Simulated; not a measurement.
# InSe/InSe (GaSe type bilayer): band gap by G0W0 on PBEsol, part 2 of 3

How far does one-shot GW move the PBEsol gap of InSe/InSe (GaSe type bilayer)?

PBEsol, then G0W0 on it, plane waves, PAW. Known limits of the many-body steps: finite bands, screening cutoff and k mesh; no spin-orbit coupling in G0W0; d shells not analysed.

So far. Step 2 (Relaxation): The program's warnings for this run: band table not solved further.

### 3. The PBEsol band structure

Levels along a band path and on the mesh show where this functional puts the band edges.

This step: DFT, PBEsol, plane waves, PAW; PAW set soft_1.

The cell differs from the one that the last finished run ended in (c 54.800 → 50.100 Å).

The input, input.yaml:

```yaml
crystal:
  lattice:
    - [3.9571502013, 0.0, 0.0]
    - [-1.9785751006, 3.4269926009, 0.0]
    - [0.0, 0.0, 50.1]
  atoms:
    - { symbol: In, position: [0.3333333333, 0.6666666667, 0.446724869] }
    - { symbol: In, position: [0.3333333333, 0.6666666667, 0.3917908252] }
    - { symbol: Se, position: [0.6666666667, 0.3333333333, 0.472484368] }
    - { symbol: Se, position: [0.6666666667, 0.3333333333, 0.3659191446] }
    - { symbol: In, position: [0.6666666667, 0.3333333333, 0.6082105793] }
    - { symbol: In, position: [0.6666666667, 0.3333333333, 0.553272518] }
    - { symbol: Se, position: [0.0, 0.0, 0.6340808554] }
    - { symbol: Se, position: [0.0, 0.0, 0.5274798219] }
  periodic: [true, true, false]
kpoints:
  mp_grid: { grid: [6, 6, 1] }
  band_path:
    path:
      - [0, 0, 0]
      - [0.5, 0, 0]
      - [0.3333333333333, 0.3333333333333, 0]
      - [0, 0, 0]
    npoints: 10
hamiltonian:
  xc: pbesol
  pseudopotentials: { kind: paw, paw: { folder: soft_1 }, xc_functional: pbe }
scf:
  occupations: { method: fermi_dirac, width: 0.02 }
  n_extra_bands: 6
output:
  eigenvalues: true
  forces: true
  stress: true
  write_density: true
  write_potential: true
  elf: true
  volumetric_format: npy
```

Run with:

```bash
$ dft run input.yaml --threads 2 --pin off --max-ram 92160MiB --backend cuda --events-out ev --progress --plain --runs-dir out --devices 1 --max-vram 13GiB
```

Numbers of over 12 decimals in the logs are rounded to 6 here.

Output:

```text
[...]
GPUs: using 1 of 1 available (devices: 1).
[...]
GPU FFT provider: cuFFT
GPU libraries: cuBLAS 13.8.2, cuFFT 12.4.0, cuSOLVER 12.3.4
Crystal: 8 atoms, lattice volume = 679.412 Å³
Basis set: ecut = 420 eV, 13463 PW (Γ), exchange–correlation on 54×54×720 points (8 copies of the dense FFT grid, shifted against one another)
Bands: 64, of which v1, the nominal top of the filled ones, is band 58 counted from 1 (57 counted from 0)
Symmetry: 6 space group operations
[...]
k-points: 7 of 36 (time reversal used)
[...]
GPU buffer pool allocated for 262440 grid points (all kernels)
[...]
SCF iter  12: F=-43802.498697 eV  HF=-43802.498697 eV  |F-HF|=2.04e-8  |Δ(HF+E_count)|=   3.08e-8  Δρ=1.39e-6  dr2=3.38e-8  ethr=8.62e-11  ⟨swp⟩=21.0  Hψ=4589  notcnv=0
SCF 1 converged in 12 iterations: F = -43802.498697 eV  dr2 = 3.38e-8
[...]
NSCF: frozen V_eff on 31 k-points
SCF converged after 12 iterations
Free energy (F): -43802.498697 eV
[...]
Internal energy: -43802.498697 eV  (E = F + TS)
E sigma→0 (E₀):  -43802.498697 eV
Fermi energy:    -5.037577 eV
[...]
--- Forces (eV/Å), atoms counted from 1 ---
  atom   1  In    -0.00000000    -0.00000000    -0.03057810
  atom   2  In    -0.00000000    -0.00000000    -0.05246369
  atom   3  Se     0.00000000    -0.00000000    -0.00440219
  atom   4  Se    -0.00000000    -0.00000000    -0.06278817
  atom   5  In    -0.00000000    -0.00000000     0.05280473
  atom   6  In    -0.00000000     0.00000000     0.03324175
  atom   7  Se     0.00000000     0.00000000     0.06285733
  atom   8  Se    -0.00000000     0.00000000     0.00133289
  max |Σ_I F_I| component: 4.56e-6 eV/Å
--- 2D stress c σ (N/m, compression-positive) ---
        2.422399       0.000000       0.000000
        0.000000       2.422399       0.000000
        0.000000       0.000000       0.000000
  P = ½ c Tr σ = 2.4224 N/m
--- Band table (eV; the first three rows and the last of 7) ---
  k-point 0: bands = [... 54 lower, -6.3407, -6.2690, -6.2690, -5.6995, -4.4682, -3.6735, -3.0620, -2.9438, ... 2 higher]
  k-point 1: bands = [... 54 lower, -6.6504, -6.5259, -6.2197, -5.6430, -3.3846, -3.1226, -2.4537, -2.3440, ... 2 higher]
  k-point 2: bands = [... 54 lower, -7.1688, -6.9996, -6.4937, -6.2923, -3.7211, -3.4769, -3.2798, -3.0240, ... 2 higher]
  k-point 6: bands = [... 54 lower, -7.4943, -7.3386, -7.1525, -6.9216, -3.6496, -3.5264, -2.7707, -2.7267, ... 2 higher]
```

Run time: 13 s. Hardware: 1 × NVIDIA H100 80GB HBM3 (shared by 6 runs) with 2 threads of AMD EPYC 7R13 (Zen 3), shared host; peak memory 1.3 GiB; 13 s of CPU time.

Numbers from this step:

| Quantity | Value |
| --- | --- |
| filled bands | 58 |
| gap | 1.125 eV |
| valence top at | k = (0.067, 0.067, 0.000) |
| conduction bottom at | Γ |
| least direct gap | 1.231 eV |
| cell height | 50.10 Å |
| thickness between outer atoms | 13.43 Å |
| ionisation potential (top face) | 5.586 eV |
| electron affinity (top face) | 4.461 eV |

Over mesh and path the gap is 1.125 eV, from k = (0.067, 0.067, 0.000) to k = Γ. The least direct gap found is 1.231 eV, at k = Γ. On the 6×6×1 mesh alone the same run gives 1.175 eV, so that mesh misses an edge of PBEsol: 1.175 − 1.125 = +0.050 eV.

The electronic bands at the labelled points (eV, zero at the top of the highest nominally filled band):

```tsv
point	band 55	band 56	band 57	band 58	band 59	band 60	band 61	band 62
Γ	-0.75	-0.68	-0.68	-0.11	1.12	1.92	2.53	2.65
halfway	-1.33	-1.18	-0.62	-0.32	2.31	2.43	2.57	2.81
M	-1.80	-1.62	-1.43	-1.29	1.61	1.71	2.12	2.31
halfway	-1.98	-1.78	-1.36	-1.28	2.08	2.20	2.48	2.71
K	-1.90	-1.75	-1.56	-1.33	1.94	2.07	2.82	2.87
halfway	-1.75	-1.67	-0.60	-0.43	2.68	2.85	2.92	3.00
Γ	-0.75	-0.68	-0.68	-0.11	1.12	1.92	2.53	2.65
```

Valence density in the ca plane at fractional y = 0.333, with atoms of Se and In within 0.2 Å of it. It is the smooth field of the valence electrons, not physical close to the nuclei.

Ten steps, logarithmic in the rise over the least value, from '0' (0 e/Å³) to '9' (35 e/Å³), each cell a mean:
```
00000000000000000011111100000000111110000001
00000000000000000123432100000000123431000001
00000000000000000137973100000000138962100001
00000000000000000137973100000000148962100001
00000000000000000123542100000000124532000001
00000000000000000011221100000000112211000001
00000000000000000000111100000000111000000011
00000000000000000000000110000001100000000111
00000000000000000000000110000001100000000111
00000000000000000000001000000000110000000011
```
Columns run along c (16.0 Å, from fractional 0.22 to 0.54 of the cell), rows up along a (4.0 Å). Atoms in or near the plane, at fractional coordinates: Se at (0.47, 0.67), Se at (0.37, 0.67).

ELF in the ca plane at fractional y = 0.333, with atoms of Se and In within 0.2 Å of it. It is the smooth field of the valence electrons, not physical close to the nuclei.

Values, 6 rows by 16 columns, each cell a mean:
```
0.00 0.00 0.00 0.00 0.03 0.31 0.74 0.74 0.54 0.17 0.14 0.40 0.73 0.70 0.15 0.31
0.00 0.00 0.00 0.00 0.06 0.51 0.84 0.38 0.63 0.13 0.05 0.51 0.43 0.73 0.27 0.15
0.00 0.00 0.00 0.00 0.06 0.48 0.83 0.52 0.63 0.13 0.06 0.50 0.55 0.76 0.24 0.15
0.00 0.00 0.00 0.00 0.02 0.21 0.61 0.70 0.44 0.21 0.20 0.33 0.66 0.57 0.14 0.42
0.00 0.00 0.00 0.00 0.00 0.02 0.10 0.22 0.21 0.31 0.37 0.22 0.23 0.10 0.32 0.67
0.00 0.00 0.00 0.00 0.00 0.04 0.21 0.35 0.24 0.29 0.34 0.23 0.33 0.20 0.27 0.64
```
Columns run along c (16.0 Å, from fractional 0.22 to 0.54 of the cell), rows up along a (4.0 Å). Atoms in or near the plane, at fractional coordinates: Se at (0.47, 0.67), Se at (0.37, 0.67).

### 4. One-shot GW

G0W0 replaces the xc potential by a self-energy built once from the orbitals of the start. Levels are corrected in the window of bands that the input names, at points of the mesh.

This step: G0W0 on PBEsol, plane waves, PAW; PAW set soft_1.

input.yaml, the sections that differ from step 3:

```yaml
kpoints:
  mp_grid: { grid: [6, 6, 1] }
scf:
  occupations: { method: fixed }
  convergence: { dr2_threshold: 1.0e-10 }
gw:
  n_empty_bands: 1103
  ecut_chi: 80.0
  qp_bands: [v2, c2]
  qp_kpoints: band_edges
  screening: { model: contour_deformation }
# crystal, hamiltonian: as in step 3
# output: removed
```

Output:

```text
GPUs: using 1 of 1 available (devices: 1).
[...]
GPU FFT provider: cuFFT
GPU libraries: cuBLAS 13.8.2, cuFFT 12.4.0, cuSOLVER 12.3.4
Crystal: 8 atoms, lattice volume = 679.412 Å³
Basis set: ecut = 420 eV, 13463 PW (Γ)
Bands: 70, of which v1, the nominal top of the filled ones, is band 58 counted from 1 (57 counted from 0)
Symmetry: 6 space group operations
[...]
k-points: 7 of 36 (time reversal used)
[...]
GPU buffer pool allocated for 262440 grid points (all kernels)
[...]
SCF iter  15: F=-43802.498707 eV  HF=-43802.498707 eV  |F-HF|=3.49e-10  |Δ(HF+E_count)|=  2.91e-11  Δρ=2.94e-8  dr2=1.44e-11  ethr=1.00e-12  ⟨swp⟩=20.7  Hψ=2820  notcnv=0
SCF 1 converged in 15 iterations: F = -43802.498707 eV  dr2 = 1.44e-11
[...]
the band table was solved once the SCF had ended and its energy, with any forces and stress, was formed, with the checks that follow a solve (2363 applications of the Hamiltonian). They found nothing against the state; the energy, forces and stress were not computed again (output.eigenvalues in the input reference)
[...]
WARN: eigensolver did not converge (k=1): 2 band(s) unlocked after 6 eigensolves, warm-restarted (20 sweeps on the last) at ethr=2.12e-11 eV (storage-precision floor; scheduled 1.00e-12 eV) (lowest unlocked band 1164, counted from 0; max residual 3.34e-4 eV among the unlocked bands, 3.34e-4 eV over every band; other slots of this pass that fall short are told together in one closing line; warning suppressed until the next SCF loop or pass starts)
G₀W₀ screening: q 1/7
[... further progress lines ...]
SCF converged after 15 iterations
Free energy (F): -43802.498707 eV
[...]
Internal energy: -43802.498707 eV  (E = F + TS)
E sigma→0 (E₀):  -43802.498707 eV
Fermi energy:    -5.643008 eV
[...]
--- Band table (eV; the first three rows and the last of 7) ---
  k-point 0: bands = [... 54 lower, -6.3407, -6.2690, -6.2690, -5.6995, -4.4682, -3.6735, -3.0620, -2.9438, ... 8 higher]
  k-point 1: bands = [... 54 lower, -6.6505, -6.5259, -6.2197, -5.6430, -3.3846, -3.1226, -2.4537, -2.3440, ... 8 higher]
  k-point 2: bands = [... 54 lower, -7.1688, -6.9996, -6.4937, -6.2923, -3.7211, -3.4769, -3.2799, -3.0240, ... 8 higher]
  k-point 6: bands = [... 54 lower, -7.4943, -7.3387, -7.1524, -6.9217, -3.6496, -3.5263, -2.7708, -2.7267, ... 8 higher]
  ° read free of the cell's end (the report's vacuum.weakly_bound_levels)
--- G₀W₀: contour deformation, 7 samples at zero and on the imaginary axis and 2 off it, 36 q-points, 1103 empty bands' worth ---
  eigenvalues of the whole cell's RPA ε∞ on this k-mesh (on a slab, of 1 + 4πα/V) = 1.2841, 3.5224, 3.5224; static W/v taken at q = 0 is 0.422514
  band pass: the eigensolver left bands unlocked in 1 slot; of largest residual, k=1: 1 band unlocked, the lowest band 1165 (counted from 1), max residual 4.11e-5 eV over all its bands; `*` marks the rows of those k-points, and any row can be off: every row's sums read bands of every k-point
  bands read: the sum over 1161 bands ends inside a degenerate multiplet in 1 slot, whose members it reads at an even weight; the widest, k=0: bands 1161 to 1162 (counted from 1) at 1/2 each
  gw.qp_kpoints: band_edges: 6 of 7 stored k-points solved, in 1 pass; an edge of the gap read off the rows below is read off those points alone
    valence top: of the k-points left out ik 5 came nearest to being solved in a further pass, in band 58 (counted from 1, as in the quasiparticle table): it holds the edge there only if its correction is more favourable than any solved in that band by at least 0.943 eV; those differ by 0.149 eV
    conduction bottom: of the k-points left out ik 5 came nearest to being solved in a further pass, in band 59 (counted from 1, as in the quasiparticle table): it holds the edge there only if its correction is more favourable than any solved in that band by at least 0.933 eV; those differ by 0.284 eV
    ik  band        ε_KS         Σx   Σc(E_QP)       V_xc       Z   E_QP_lin       E_QP  E_QP is
     0    57     -6.2690   -18.1503     1.6628   -15.9966  0.7480    -6.7654    -6.7599  root
     0    58     -5.6995   -15.3413     0.9260   -14.0071  0.7532    -6.1109    -6.1076  root
     0    59     -4.4682   -10.4269    -2.9760   -13.8499  0.7771    -4.0182    -4.0212  root
     0    60     -3.6735   -10.3962    -3.1403   -14.0672  0.7659    -3.1426    -3.1428  root
     1    57     -6.2197   -15.6834     1.3683   -13.7714  0.7446    -6.7766    -6.7634  root *
     1    58     -5.6430   -16.2452     1.1433   -14.6343  0.7529    -6.1151    -6.1106  root *
     1    59     -3.3846   -10.8425    -3.3248   -14.7280  0.7660    -2.8174    -2.8239  root *
     1    60     -3.1226   -10.6396    -3.4440   -14.6673  0.7604    -2.5307    -2.5390  root *
     2    57     -6.4937   -15.6632     1.3528   -13.7669  0.7452    -7.0455    -7.0372  root
     2    58     -6.2923   -15.6810     1.2496   -13.9059  0.7495    -6.8247    -6.8178  root
     2    59     -3.7211    -7.5707    -3.3720   -11.3308  0.7803    -3.3300    -3.3329  root
     2    60     -3.4769    -9.2244    -3.4349   -13.1618  0.7706    -2.9688    -2.9744  root
     3    57     -7.0242   -15.2429     1.4574   -13.2172  0.7416    -7.6019    -7.5924  root
     3    58     -6.8876   -15.0813     1.3466   -13.1823  0.7456    -7.4489    -7.4400  root
     3    59     -3.9818    -8.4927    -3.2437   -12.1332  0.7783    -3.5821    -3.5849  root
     3    60     -3.8863    -8.9709    -3.2716   -12.6743  0.7755    -3.4510    -3.4546  root
     4    57     -6.1911   -15.8659     1.3080   -14.0214  0.7478    -6.7354    -6.7276  root
     4    58     -6.0237   -16.2727     1.2902   -14.4744  0.7499    -6.5377    -6.5317  root
     4    59     -2.9137   -10.5781    -3.6205   -14.7995  0.7599    -2.3035    -2.3128  root
     4    60     -2.7437    -9.7868    -3.6438   -13.9908  0.7593    -2.1765    -2.1836  root
     6    57     -7.1524   -14.9600     1.3334   -13.0416  0.7489    -7.7483    -7.7374  root
     6    58     -6.9217   -15.6737     1.4417   -13.6749  0.7469    -7.4869    -7.4787  root
     6    59     -3.6496    -7.3079    -3.2405   -10.8651  0.7764    -3.3309    -3.3329  root
     6    60     -3.5263    -7.3022    -3.2353   -10.8507  0.7748    -3.2110    -3.2131  root
```

Wall time 2.2 min (1 × NVIDIA H100 80GB HBM3 (shared by 6 runs) with 2 threads); peak memory 4.8 GiB.

Numbers from this step:

```
bands summed                                    : 1161
plane waves in the screening matrix             : 1051
q-points in the mesh                            : 36
G0W0 gap over the corrected points              : 2.086 eV
k of the valence top                            : 0, 0, 0
k of the conduction bottom                      : 0, 0, 0
starting gap on the mesh                        : 1.175 eV
Z at the valence top                            : 0.7532
Z at the conduction bottom                      : 0.7771
least direct G0W0 gap over the corrected points : 2.086 eV
```

Over 6 of 7 irreducible mesh points the G0W0 gap is 2.086 eV, direct, at k = Γ. The PBEsol gap of this run on the mesh is 1.175 eV. Other states bound it: the two that bound the G0W0 gap lie 1.231 eV apart in PBEsol, so state for state the correction is 2.086 − 1.231 = +0.855 eV, while gap against gap it is 2.086 − 1.175 = +0.911 eV. The program's warnings for this run: eigensolver not converged.

Labels follow the order of the start: v1 is the top filled band, c1 the lowest empty one; levels that stay degenerate share a row, the window can cut a multiplet, doubted levels are not marked in this list, bands outside the window were not corrected, and the list may be a part of the corrected levels. The levels before and after the correction (eV, zero at the valence-band top of each column):

```tsv
	conduction bottom	valence top
Kohn-Sham	1.17	0.00
G0W0	2.09	0.00
```

```tsv
	level	occupation	energy (eV)
Kohn-Sham	Γ v2	2	-0.626
Kohn-Sham	Γ v1	2	-0.056
Kohn-Sham	Γ c1	0	1.175
Kohn-Sham	Γ c2	0	1.970
G0W0	Γ v2	2	-0.652
G0W0	Γ v1	2	0.000
G0W0	Γ c1	0	2.086
G0W0	Γ c2	0	2.965
```

The parts of the quasiparticle energy for the two states that bound the G0W0 gap, in eV on the run's own scale (QP = start + Σx + Σc − Vxc, with Σc at the quasiparticle energy):

```tsv
edge	k	band	start	Σx	Σc	Vxc	Z	QP
valence top	Γ	58	−5.699	−15.341	0.926	−14.007	0.753	−6.108
conduction bottom	Γ	59	−4.468	−10.427	−2.976	−13.850	0.777	−4.021
```

[end of part 2 of 3]

[Paths, hosts, dates, memory and timing lines, banners, echoed tables and standing remarks are left out of the program output.]

[Logs are printed without paths, hosts, clocks, repeated set-up lines and the standing remarks that a program may print on its own settings, such as how far it seeks lower states.]

[Runs of the session that timed out or met a known fault of the program may be left out.]

[Cells called generated may have been cut or substituted from an entry of the Crystallography Open Database or the Materials Project.]

[Hosts, paths, dates, database ids (printed as entryN), source tags and the programs' standing remarks are cut or masked in the printed files.]
